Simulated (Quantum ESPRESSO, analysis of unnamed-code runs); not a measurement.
## Vibrations at O_i in Si (Fd-3m) from displaced atoms (Quantum ESPRESSO)

The cell holds 65 atoms: 64 Si and 1 O. Its edges and angles: a = 10.936 Å, b = 10.936 Å, c = 10.936 Å, α = 90.0°, β = 90.0°, γ = 90.0°. It derives from Si. Nearest the centre at fractional (0.438, 0.438, 0.562): O65 at 0.37 Å, Si57 at 1.60 Å, Si16 at 1.61 Å, Si23 at 3.04 Å, Si27 at 3.05 Å, Si61 at 3.10 Å, Si12 at 3.10 Å, Si38 at 3.15 Å.

| Property | Result |
| --- | --- |
| method | Quantum ESPRESSO plane-wave DFT, PBE, GBRV 1.5 PBE potentials; relaxation of all atoms of a defect supercell at fixed charge in a uniform background (and 2 further levels or steps) |
| program | Quantum ESPRESSO 7.5 and analysis of the unnamed code runs 0.2.0 |
| settings of one run | cutoff 612.256 eV, 139 bands, potential files O: o_pbe_v1.2.uspp.F.UPF, Si: si_pbe_v1.uspp.F.UPF, valence O: 6.0, Si: 4.0 e, potential kinds O: us, Si: us |
| cost | 31 runs, 56 min in all on 4 MPI ranks of Arm Neoverse V1, shared host (the runs of this entry) |
| notes | The program’s warnings: negative rho. Limits: harmonic modes at zero temperature, one cell at the zone centre, and PBE’s own bond lengths, which move frequencies by a few per cent; hydrogen in a bridge or a short hydrogen bond is strongly anharmonic, and modes on the outer displaced atoms depend on the cut. |
| atoms displaced | 5 |
| highest modes | 1060, 586, 470 (2 modes), 388 cm⁻¹ |
| highest mode lies on | O65, share 0.80 |

The highest mode lies at 1060 cm⁻¹, with a share of 0.80 on O65. In the relaxed cell the nearest neighbours of O65 are Si16 at 1.64 Å, Si57 at 1.64 Å and Si42 at 2.93 Å.

[Hosts, paths, dates, database ids (printed as entryN), source tags and the programs' standing remarks are cut or masked in the printed files.]
